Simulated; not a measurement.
# Offsets and T(E) for GaN/AlN, part 2 of 5

Is the second crystal in GaN/AlN a barrier for electrons, for holes, or both? The lead is GaN zinc blende(111) and the layer set into it AlN zinc blende(111), on a common net of side 3.217 Å (+0.0 % and +3.4 % against typed lattice constants near PBE's). Layer spacings come from each crystal relaxed along the normal on that net, and the joins take bond lengths estimated from both crystals. The first steps treat the bulk crystals alone. PBEsol has lattice constants of its own, so the true strain differs. A measured valence offset exists (0.60 eV, GaN higher) and is compared at the end.

PBEsol DFT, plane waves, PAW files (the session's first sound run).

So far. Step 3 (The bulk crystal and its band edges, strain 0.034 …): The searched edges give 2.86 eV, as on the mesh.

## (4) Relaxing along the normal, strain -0.0001, crystal GaN zinc blende(111)

System of this step: GaN. The structure is cubic, space group F-43m (No. 216). Conventional cell: a = 4.550 Å, b = 4.550 Å, c = 4.550 Å, α = 90.00°, β = 90.00°, γ = 90.00°. Nearest to Ga lie 4 N at 1.97 Å. N has 4 Ga at 1.97 Å nearest. Farther neighbours and most contacts between anions are not listed.

The crystal is held to the common net and relaxed along the normal.

input.yaml

```yaml
crystal:
  lattice:
    - [3.217, 0.0, 0.0]
    - [-1.6085, 2.786003724, 0.0]
    - [0.0, 0.0, 7.8814070448]
  atoms:
    - { symbol: Ga, position: [0.0, 0.0, 0.0] }
    - { symbol: "N", position: [0.0, 0.0, 0.25] }
    - { symbol: Ga, position: [0.3333333333, 0.6666666667, 0.3333333333] }
    - { symbol: "N", position: [0.3333333333, 0.6666666667, 0.5833333333] }
    - { symbol: Ga, position: [0.6666666667, 0.3333333333, 0.6666666667] }
    - { symbol: "N", position: [0.6666666667, 0.3333333333, 0.9166666667] }
kpoints:
  mp_grid: { grid: [8, 8, 4] }
scf:
  occupations: { method: fixed }
  max_iter: 120
hamiltonian:
  xc: pbesol
output: {}
relax:
  f_tol: 0.01
  max_steps: 40
  cell: { fix: [a, b, angles] }
```

On the command line:

```console
$ dft run input.yaml --threads 4 --pin off --max-ram 10240MiB --backend cpu --events-out ev --progress --plain --runs-dir out
```

Numbers of over 12 decimals in the logs are rounded to 6 here.

Log:

```text
[...]
Crystal: 6 atoms, lattice volume = 70.638 Å³
Basis set: ecut = 420 eV, 1395 PW (Γ), exchange–correlation on 48×48×108 points (8 copies of the dense FFT grid, shifted against one another)
Bands: 33, of which v1, the nominal top of the filled ones, is band 27 counted from 1 (26 counted from 0)
Symmetry: 18 space group operations
[...]
k-points: 35 of 256 (time reversal used)
[...]
SCF iter   1: F=—  HF=-12368.488781 eV  |F-HF|=—  |Δ(HF+E_count)|=         —  Δρ=1.24e-2  dr2=1.08e-1  ethr=1.77e-3  ⟨swp⟩=4.9  Hψ=3732  notcnv=0  defer=117
[...]
SCF iter   6: F=-12368.458473 eV  HF=-12368.458473 eV  |F-HF|=5.39e-8  |Δ(HF+E_count)|=   4.08e-6  Δρ=1.27e-5  dr2=7.59e-8  ethr=1.85e-10  ⟨swp⟩=3.4  Hψ=5141  notcnv=0
SCF 1 converged in 6 iterations: F = -12368.458473 eV  dr2 = 7.59e-8
[...]
relax step   1: F+E_penalty+E_count = -12368.45847293 eV  Δ(F+E_penalty+E_count) = +0.000e0 eV  max|allowed force component| = 1.102e-3 eV/Å  Δτ_max = 0.0000 Å  P = -5.993 GPa  Ω = 70.638 Å³  fix = [a, b, alpha, beta, gamma]  reactions: a -5.970, b -5.970 GPa  (6 SCF iters, dr2 threshold 1.00e-7 eV, accepted)
Crystal: 6 atoms, lattice volume = 69.699 Å³
Basis set: ecut = 420 eV, 1381 PW (Γ), exchange–correlation on 48×48×108 points (8 copies of the dense FFT grid, shifted against one another)
[...]
SCF iter   6: F=-12368.482314 eV  HF=-12368.482314 eV  |F-HF|=3.77e-8  |Δ(HF+E_count)|=   4.24e-8  Δρ=1.61e-5  dr2=1.19e-7  ethr=1.11e-9  ⟨swp⟩=4.0  Hψ=4054  notcnv=0
SCF 2 converged in 6 iterations: F = -12368.482314 eV  dr2 = 1.19e-7
relax step   2: F+E_penalty+E_count = -12368.48231446 eV  Δ(F+E_penalty+E_count) = -2.384e-2 eV  max|allowed force component| = 3.523e-2 eV/Å  Δτ_max = 0.0065 Å  P = -3.715 GPa  Ω = 69.699 Å³  energy of the carried Pulay correction = +3.021e-3 eV  fix = [a, b, alpha, beta, gamma]  reactions: a -4.931, b -4.931 GPa  (6 SCF iters, dr2 threshold 6.00e-7 eV, accepted)
Crystal: 6 atoms, lattice volume = 69.495 Å³
[...]
SCF iter   4: F=-12368.483753 eV  HF=-12368.483753 eV  |F-HF|=5.10e-7  |Δ(HF+E_count)|=   2.07e-7  Δρ=2.21e-5  dr2=2.86e-7  ethr=1.11e-9  ⟨swp⟩=3.0  Hψ=4747  notcnv=0
SCF 3 converged in 4 iterations: F = -12368.483753 eV  dr2 = 2.86e-7
relax step   3: F+E_penalty+E_count = -12368.48375293 eV  Δ(F+E_penalty+E_count) = -1.438e-3 eV  max|allowed force component| = 2.274e-2 eV/Å  Δτ_max = 0.0007 Å  P = -3.196 GPa  Ω = 69.495 Å³  energy of the carried Pulay correction = +3.681e-3 eV  fix = [a, b, alpha, beta, gamma]  reactions: a -4.735, b -4.735 GPa  (4 SCF iters, dr2 threshold 6.00e-7 eV, accepted)
[...]
relax step   4: F+E_penalty+E_count = -12368.48381153 eV  Δ(F+E_penalty+E_count) = -5.861e-5 eV  max|allowed force component| = 6.052e-4 eV/Å  Δτ_max = 0.0010 Å  P = -3.194 GPa  Ω = 69.497 Å³  energy of the carried Pulay correction = +3.675e-3 eV  fix = [a, b, alpha, beta, gamma]  reactions: a -4.792, b -4.792 GPa  (5 SCF iters, dr2 threshold 3.55e-8 eV, accepted)
[...]
relax step   5: F+E_penalty+E_count = -12368.48086563 eV  Δ(F+E_penalty+E_count) = +2.946e-3 eV  max|allowed force component| = 6.916e-5 eV/Å  Δτ_max = 0.0000 Å  P = -3.260 GPa  Ω = 69.497 Å³  fix = [a, b, alpha, beta, gamma]  reactions: a -4.831, b -4.831 GPa  stress off target by 1.18e-1 GPa on what of the cell is left free  SCF on the basis re-selected at this cell (its energy is not comparable with the rows above)  (6 SCF iters)
[...]
relax step   6: F+E_penalty+E_count = -12368.48094216 eV  Δ(F+E_penalty+E_count) = -7.653e-5 eV  max|allowed force component| = 5.780e-5 eV/Å  Δτ_max = 0.0001 Å  P = -3.206 GPa  Ω = 69.476 Å³  energy of the carried Pulay correction = +6.851e-5 eV  fix = [a, b, alpha, beta, gamma]  reactions: a -4.808, b -4.808 GPa  (4 SCF iters, dr2 threshold 3.47e-8 eV, accepted)
[...]
SCF iter   5: F=-12368.480892 eV  HF=-12368.480892 eV  |F-HF|=5.46e-12  |Δ(HF+E_count)|=  5.82e-11  Δρ=1.28e-7  dr2=6.96e-12  ethr=1.00e-12  ⟨swp⟩=4.0  Hψ=3877  notcnv=0
SCF 7 converged in 5 iterations: F = -12368.480892 eV  dr2 = 6.96e-12
relax step   7: F+E_penalty+E_count = -12368.48089168 eV  Δ(F+E_penalty+E_count) = +5.048e-5 eV  max|allowed force component| = 3.135e-5 eV/Å  Δτ_max = 0.0000 Å  P = -3.207 GPa  Ω = 69.476 Å³  fix = [a, b, alpha, beta, gamma]  reactions: a -4.808, b -4.808 GPa  stress off target by 4.40e-3 GPa on what of the cell is left free  SCF on the basis re-selected at this cell (its energy is not comparable with the rows above)  (5 SCF iters)
[...]
SCF converged after 5 iterations
Free energy (F): -12368.480892 eV
[...]
Internal energy: -12368.480892 eV  (E = F + TS)
E sigma→0 (E₀):  -12368.480892 eV
Fermi energy:    9.399511 eV
[...]
--- Forces (eV/Å), atoms counted from 1 ---
  atom   1  Ga     0.00000000    -0.00000000    -0.00003089
  atom   2  N      0.00000000     0.00000000     0.00003181
  atom   3  Ga     0.00000000    -0.00000000    -0.00003089
  atom   4  N      0.00000000     0.00000000     0.00003181
  atom   5  Ga     0.00000000    -0.00000000    -0.00003089
  atom   6  N     -0.00000000     0.00000000     0.00003181
  max |Σ_I F_I| component: 2.77e-6 eV/Å
--- Stress (GPa, compression-positive) ---
       -4.808107       0.000000      -0.000000
       -0.000000      -4.808107       0.000000
       -0.000000       0.000000      -0.004399
  P = ⅓ Tr σ = -3.2069 GPa (-32.069 kbar)
--- Relaxed structure (5 steps of the walk, 5 accepted, 2 SCFs on fresh bases) ---
[...]
cell:  # Å, volume = 69.4762 Å³
    - [3.217000, 0, 0]
    - [-1.608500, 2.786004, 0]
    - [0, 0, 7.751810]
  atoms:
    - { symbol: Ga, position: [-2.4986186230998485e-19, 0, -0.00079555] }
    - { symbol: N, position: [2.4986186230998485e-19, 0, 0.250796] }
    - { symbol: Ga, position: [0.333333, 0.666667, 0.332538] }
    - { symbol: N, position: [0.333333, 0.666667, 0.584129] }
    - { symbol: Ga, position: [0.666667, 0.333333, 0.665871] }
    - { symbol: N, position: [0.666667, 0.333333, 0.917462] }
```

Run time: 8.1 s. Hardware: 4 threads of Intel Xeon Platinum 8488C (Sapphire Rapids), shared host; peak memory 0.45 GiB; 29 s of CPU time.

The steps of the relaxation:

```
step  energy less that of the first step (eV)  largest force component (eV/Å)  pressure (GPa)  volume (Å³)
   1                                   0.0000                          0.0011           -5.99        70.64
   2                                  -0.0238                          0.0352           -3.72        69.70
   3                                  -0.0253                          0.0227           -3.20        69.50
   4                                  -0.0253                          0.0006           -3.19        69.50
  5*                                  -0.0224                          0.0001           -3.26        69.50
   6                                  -0.0225                          0.0001           -3.21        69.48
  7*                                  -0.0224                          0.0000           -3.21        69.48
```

Relaxation steps marked * repeat the geometry before them on a plane-wave basis chosen anew for their cell, so energy and pressure can jump there.

Forces are held to the 18 operations that the run works with; a distortion that breaks them can't arise in this run.

```
     cell as run  before  after  change
           a (Å)   3.217  3.217  +0.0 %
           b (Å)   3.217  3.217  +0.0 %
           c (Å)   7.881  7.752  -1.6 %
volume (Å³/atom)   11.77  11.58  -1.6 %
```

Final coordinates:

```xyz
6
Lattice="3.2170 0.0000 0.0000 -1.6085 2.7860 0.0000 0.0000 0.0000 7.7518" Properties=species:S:1:pos:R:3 pbc="T T T"
Ga    0.0000    0.0000   -0.0062
N     0.0000    0.0000    1.9441
Ga    0.0000    1.8573    2.5778
N     0.0000    1.8573    4.5281
Ga    1.6085    0.9287    5.1617
N     1.6085    0.9287    7.1120
```

This step gave:

```
free energy  : -12368.4809 eV
Fermi energy : 9.400 eV
pressure     : -3.207 GPa
```

The relaxation ends with a largest force component of 3.1e-5 eV/Å.

## (5) The bulk crystal and its band edges, strain -0.0001, crystal GaN zinc blende(111)

The band edges of the next crystal.

input.yaml

```yaml
crystal:
  lattice:
    - [3.217, 0.0, 0.0]
    - [-1.6085, 2.786003724, 0.0]
    - [0.0, 0.0, 7.7518099999]
  atoms:
    - { symbol: Ga, position: [0.0, 0.0, -0.0007955504] }
    - { symbol: "N", position: [0.0, 0.0, 0.2507955504] }
    - { symbol: Ga, position: [0.3333333333, 0.6666666667, 0.332537783] }
    - { symbol: "N", position: [0.3333333333, 0.6666666667, 0.5841288837] }
    - { symbol: Ga, position: [0.6666666667, 0.3333333333, 0.6658711163] }
    - { symbol: "N", position: [0.6666666667, 0.3333333333, 0.917462217] }
kpoints:
  mp_grid: { grid: [12, 12, 4] }
  band_path: { path: [VBM, CBM], npoints: 24 }
scf:
  occupations: { method: fixed }
  max_iter: 120
hamiltonian:
  xc: pbesol
output:
  eigenvalues: true
checkpoint:
  write: GaN.run
  compress: false
  write_wavefunctions: false
```

Log:

```text
[...]
Crystal: 6 atoms, lattice volume = 69.476 Å³
Basis set: ecut = 420 eV, 1381 PW (Γ)
Bands: 33, of which v1, the nominal top of the filled ones, is band 27 counted from 1 (26 counted from 0)
Symmetry: 18 space group operations
[...]
k-points: 69 of 576 (time reversal used)
[...]
SCF iter   1: F=—  HF=-12368.511236 eV  |F-HF|=—  |Δ(HF+E_count)|=         —  Δρ=1.24e-2  dr2=1.04e-1  ethr=1.77e-3  ⟨swp⟩=4.9  Hψ=7367  notcnv=0  defer=241
[...]
SCF iter   6: F=-12368.481639 eV  HF=-12368.481639 eV  |F-HF|=3.37e-8  |Δ(HF+E_count)|=   4.11e-6  Δρ=1.39e-5  dr2=7.98e-8  ethr=1.85e-10  ⟨swp⟩=6.6  Hψ=8926  notcnv=0
SCF 1 converged in 6 iterations: F = -12368.481639 eV  dr2 = 7.98e-8
[...]
SCF converged after 6 iterations
Free energy (F): -12368.481639 eV
[...]
Internal energy: -12368.481639 eV  (E = F + TS)
E sigma→0 (E₀):  -12368.481639 eV
Fermi energy:    9.399155 eV
[...]
--- Band table (eV; the first three rows and the last of 69) ---
  k-point 0: bands = [... 23 lower, 8.5175, 9.2980, 9.2980, 9.3992, 10.9149, 13.5332, 13.5332, 17.8792, ... 2 higher]
  k-point 1: bands = [... 23 lower, 8.7559, 8.7559, 9.2196, 9.2196, 11.5866, 13.1842, 13.6419, 17.9203, ... 2 higher]
  k-point 2: bands = [... 23 lower, 9.0144, 9.0144, 9.0144, 9.0144, 12.5041, 12.5041, 13.6582, 17.9546, ... 2 higher]
  k-point 68: bands = [... 23 lower, 5.6336, 6.9971, 6.9971, 6.9971, 15.7593, 15.7593, 15.7593, 16.7568, ... 2 higher]
```

Wall time 6 s (4 threads); peak memory 0.47 GiB.

This step gave:

| Quantity | Value |
| --- | --- |
| free energy | -12368.4816 eV |
| Fermi energy | 9.399 eV |
| gap on the k-mesh | 1.516 eV |
| gap on path | 1.516 eV, by band count; negative where bands overlap |
| edge places on path | 0, 0 1/A along the path |

Levels at VBM (eV): -5.34, -5.34, -0.88, -0.88, -0.88, -0.88, -0.10, -0.10, 0.00, 1.52, 4.13, 4.13.

The searched edges give 1.52 eV, as on the mesh.

(Part 2 of 5 ends here.)

[Logs are printed without paths, hosts, clocks, repeated set-up lines and the standing remarks that a program may print on its own settings, such as how far it seeks lower states.]

[Hosts, paths, dates, database ids (printed as entryN), source tags and the programs' standing remarks are cut or masked in the printed files.]
